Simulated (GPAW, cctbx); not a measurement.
## Bonding in (TiN)3(TiC)3 as X-rays see it

Question: by how much does bonding change the X-ray structure factors of (TiN)3(TiC)3, and what does a routine refinement make of it?

The cell is a (TiN)3(TiC)3 superlattice along [001] of the rock-salt type, started at the mean lattice constant and relaxed freely, with no substrate. All numbers below are calculated.

**1. Relax the structure**

The density hangs on the geometry, so cell and atoms are relaxed first, with the symmetry held. The cutoff is set higher than for the density because stress converges slowly with plane waves.

Settings: GPAW 26.7.0, PBE, 900 eV, 7×7×2 k-points (along the axes of the calculation cell), Fermi–Dirac width 0.1 eV, BFGS to 0.03 eV/Å.

```text
cell
1.0
     3.037023625    0.000000000    0.000000000
     0.000000000    3.037023625    0.000000000
     0.000000000    0.000000000   12.885000000
Ti N C
6 3 3
Direct
0.000000000 0.000000000 0.833333333
0.500000000 0.500000000 0.000000000
0.000000000 0.000000000 0.166666667
0.500000000 0.500000000 0.333333333
0.000000000 0.000000000 0.500000000
0.500000000 0.500000000 0.666666667
0.500000000 0.500000000 0.833333333
0.000000000 0.000000000 0.000000000
0.500000000 0.500000000 0.166666667
0.000000000 0.000000000 0.333333333
0.500000000 0.500000000 0.500000000
0.000000000 0.000000000 0.666666667
```

```console
$ OMP_NUM_THREADS=1 mpirun -n 4 gpaw python run.py > gpaw.log
```

```text
BFGS:    0     -108.601610        0.537100
BFGS:    1     -108.616489        0.399249
BFGS:    2     -108.635542        0.074633
BFGS:    3     -108.635816        0.060363
BFGS:    4     -108.636723        0.041289
BFGS:    5     -108.636820        0.028954
cell  3.0366 3.0366 12.8953  90.00 90.00 90.00
volume 118.910 A^3, largest force 0.029 eV/A, largest stress 0.46 GPa
```

After 5 steps the volume has changed by +0.1 % and the energy by -0.035 eV; the largest stress left is 0.46 GPa. It took 7.7 min on 4 cores of Arm Neoverse V1 (shared host), peak memory 1.7 GiB.

Relaxed structure: P4/mmm (no. 123), a = 3.0366 Å, b = 3.0366 Å, c = 12.8953 Å, α = 90.00°, β = 90.00°, γ = 90.00°.

```csv
atom,mult.,x,y,z
Ti1,2,0,0,0.8321
Ti2,1,1/2,1/2,0
Ti3,2,1/2,1/2,0.3332
Ti4,1,0,0,1/2
N1,2,1/2,1/2,0.8356
N2,1,0,0,0
C1,2,0,0,0.3308
C2,1,1/2,1/2,1/2
```

**2. Density and charge transfer**

X-rays see the whole electron density, so the PAW density is rebuilt with its core regions. Subtracting spherical free atoms from the same code cancels the cores and leaves the deformation density Δρ, the part due to bonding.

Settings: PBE, 550 eV, 8×8×2 k-points (along the axes of the calculation cell), Fermi–Dirac width 0.1 eV; primitive cell of 12 atoms.

```console
$ OMP_NUM_THREADS=1 mpirun -n 4 gpaw python run.py > gpaw.log
```

```text
|iter:   1|       0s | -122.578244 | +0.17 |       |
|iter:   2|       4s | -116.013965 | -0.56 | -0.82 |
|iter:   3|       8s | -124.414908 | +0.46 | -0.90 |
...
|iter:  16|      61s | -107.241939c| -6.26 | -4.33c|
|iter:  17|      66s | -107.241933c| -7.06 | -4.62c|
|iter:  18|      68s | -107.241934c| -7.57c| -5.11c|
```

```text
grid (36, 36, 140)  electrons 171.000  moved by bonding 2.902 e
deformation density beyond 0.5 A of the nuclei: max 0.144, min -0.204 e/A^3
atom        x       y       z   Voronoi charge  moment
Ti1    0.0000  0.0000  0.8321      0.412       0.00
Ti2    0.5000  0.5000  0.0000      0.399       0.00
Ti3    0.0000  0.0000  0.1679      0.412       0.00
Ti4    0.5000  0.5000  0.3332      0.398       0.00
Ti5    0.0000  0.0000  0.5000      0.397       0.00
Ti6    0.5000  0.5000  0.6668      0.398       0.00
N 7    0.5000  0.5000  0.8356     -0.367       0.00
N 8    0.0000  0.0000  0.0000     -0.385       0.00
N 9    0.5000  0.5000  0.1644     -0.367       0.00
C 10   0.0000  0.0000  0.3308     -0.440       0.00
C 11   0.5000  0.5000  0.5000     -0.418       0.00
C 12   0.0000  0.0000  0.6692     -0.440       0.00
mean inner potential of superposed free atoms 26.048 V
total magnetic moment 0.000 muB
```

Deformation density in a plane through the shortest contact of the Ti atom at the origin, in 0.01 e/Å³ (clipped at ±99); x from -1.6 to 3.7 Å, y from 2.4 down to -2.4 Å:

```text
 -5   0  10  13   .   .  10   7  -2  -2   .   .  -8   0   8  10
 -5   1  11  14   .   .  11   7  -1   6   .   .  -5   1   9  10
 -7  -2   6   9  12  12   8   2  -4  -8   2   5  -9  -3   5   8
 -2  -2  -1   4   8   7   2  -1  -2   0   4   4  -1  -2   0   4
  6   0  -3  -5  -3  -4  -5  -2   3   7  10   9   6   2  -2  -4
  9   5  -2  -5   .   .  -8   1   9  10   .   .   8   6  -1  -8
 12   9   1  11   .   .  -7   4  12  10   .   .   9   9   4   9
  9   5  -2  -5   .   .  -8   1   9  10   .   .   8   6  -1  -8
  6   0  -3  -5  -3  -4  -5  -2   3   7  10   9   6   2  -2  -4
 -2  -2  -1   4   8   7   2  -1  -2   0   4   4  -1  -2   0   4
 -7  -2   6   9  12  12   8   2  -4  -8   2   5  -9  -3   5   8
 -5   1  11  14   .   .  11   7  -1   6   .   .  -5   1   9  10
 -5   0  10  13   .   .  10   7  -2  -2   .   .  -8   0   8  10
```

Atoms in or within 0.15 Å of the plane: Ti (0.0, 0.0), Ti (2.1, 2.1), Ti (2.1, -2.1), N (-0.1, 2.1), N (-0.1, -2.1), C (2.1, 0.0) Å. Dots mark points within about 0.45 Å of a nucleus; large values next to them are atomic features.

C gains most (-0.43 e) and Ti loses most (+0.40 e), in averages over each element's sites, which isn't the order of electronegativity: valence and coordination count too, and Voronoi cells cut space at the midplane whatever the atoms' sizes. Such charges fall far short of formal ones, since overlapping free atoms already put density on their neighbours. Along the shortest contact from the Ti atom at the map's origin, Ti–C at 2.10 Å, Δρ is +0.10 e/Å³ at the midpoint and highest, +0.14, 1.42 Å from Ti (points within 0.5 Å of a nucleus left out): a bond charge, the mark of covalency, pulled towards C. At the midpoints of other shortest contacts it is +0.06 (Ti–N, 2.12 Å), -0.02 (N–N, 3.02 Å), -0.01 (Ti–Ti, 3.03 Å) and -0.01 (N–C, 3.04 Å) e/Å³. Point values carry grid noise of about 0.01 e/Å³. The run needed 18 iterations, 88 s.

**3. Structure factors**

The Fourier components of Δρ, added to those of the free atoms, give the static X-ray structure factors; the Mott–Bethe relation turns them into the Fourier components V of the potential that fast electrons feel.

```text
static structure factors of the conventional cell: F in electrons, V (Mott-Bethe) in volts
   h  k  l      d  |F| table  |F| free   |F| DFT   change   |V| free  |V| DFT  change %
   0  0  1 12.8953     2.108     2.106     2.031   -0.076     0.191    0.294     54.2
   0  0  2  6.4477     0.567     0.568     0.580    0.012     0.089    0.070    -21.2
   0  0  3  4.2984     1.072     1.056     0.934   -0.122     0.048    0.039    -18.3
   0  0  4  3.2238     0.997     0.998     1.047    0.050     0.121    0.101    -16.5
   1  0  0  3.0366     1.062     1.038     0.977   -0.061     0.013    0.008        -
   1  0  1  2.9558     0.270     0.268     0.268   -0.001     0.023    0.023      1.0
   1  0  2  2.7472     1.225     1.180     1.068   -0.112     0.112    0.079    -29.2
   0  0  5  2.5791     1.904     1.858     1.695   -0.162     0.066    0.024    -63.0
   1  0  3  2.4801    71.782    71.499    69.403   -2.096     5.102    5.599      9.7
   1  0  4  2.2104     3.385     3.346     3.460    0.114     0.203    0.182    -10.6
   0  0  6  2.1492   111.949   111.655   112.333    0.678    10.539   10.418     -1.1
   1  1  0  2.1472   111.985   111.692   112.412    0.720    10.540   10.412     -1.2
   1  1  1  2.1180     1.830     1.798     1.904    0.107     0.048    0.030    -38.3
   1  1  2  2.0372     0.402     0.402     0.409    0.007     0.036    0.034     -3.3
```

The largest X-ray change is -2.10 e on 103, 2.9 % of |F|. For electrons V goes as (Z − F)/g², so a change of F counts against Z − F, which is small at low angle and wherever the atoms' terms cancel: |V| of 001 moves by +54.2 % (0.19 to 0.29 V) against -3.6 % in |F|. The last three rows still change by up to 0.72 e; the table stops while the angles are still low. The tabulated Hartree–Fock atoms differ from the free DFT atoms by up to 0.29 e, so the choice of reference atom matters too.

**4. Refining ordinary atoms against data with bonding**

Routine crystallography fits spherical atoms. To see the bias, intensities are simulated from tabulated atoms plus the DFT change ΔF, so that bonding alone can misfit (7800 reflections of the full sphere, merged to the counts below, to 0.4 Å, 0.5 % proportional noise plus counting noise, assumed isotropic U as listed, Δρ smeared by the mean U) and refined with cctbx over different ranges.

```csv
range,data,R1,GooF,U Ti1 (true 0.0072),U Ti2 (true 0.0072),U Ti3 (true 0.0072),U Ti4 (true 0.0072),largest shift (Å),"Δρ max, min (e/Å³)"
all data,678,0.0097,1.29,0.0072,0.0071,0.0071,0.0072,0.0009,"0.59, -0.48"
"low resolution, d > 0.84",100,0.0105,2.33,0.0067,0.0067,0.0067,0.0067,0.0012,"0.20, -0.16"
"high order, d < 0.75",550,0.0098,0.98,0.0072,0.0072,0.0072,0.0072,0.0005,"0.58, -0.36"
"occupancies free, d > 0.7",157,0.0084,1.82,0.0070,0.0068,0.0070,0.0070,0.0006,"0.24, -0.17"
```

With all data GooF is 1.29, diluted by the many high-angle data; the misfit shows at low resolution; the top residual peak lies 0.40 Å from Ti and 1.76 Å from N. No U is off by more than 3 s.u. at low resolution. With Ti1 held at 1 and the scale free, the other occupancies refine to Ti2 0.999(0.004), Ti3 1.000(0.003), Ti4 1.000(0.004) and N1 1.030(0.009), on sites that are all full: they absorb part of the misfit, and only ratios to the fixed site mean anything.

**5. Answer**

Bonding moves 2.90 e in the primitive cell of (TiN)3(TiC)3 and changes the structure factors of the conventional cell in the table above by at most 2.10 e (103, 2.9 %), and among reflections above 2 % of the strongest by up to 3.4 % (104). The shortest bond, Ti–C, has Δρ = +0.10 e/Å³ at its midpoint, a covalent bond charge. With all data GooF is 1.29, diluted by the many high-angle data. Limits: static density, frozen cores, no spin–orbit coupling; no Hubbard U on Ti.

[Outputs are excerpts: Python notices, other lines and further rows are left out; steps that failed or that the build refused (PBEsol, TPSS) are not shown.]

[Logs are printed without paths, hosts, clocks, repeated set-up lines and the standing remarks that a program may print on its own settings, such as how far it seeks lower states.]
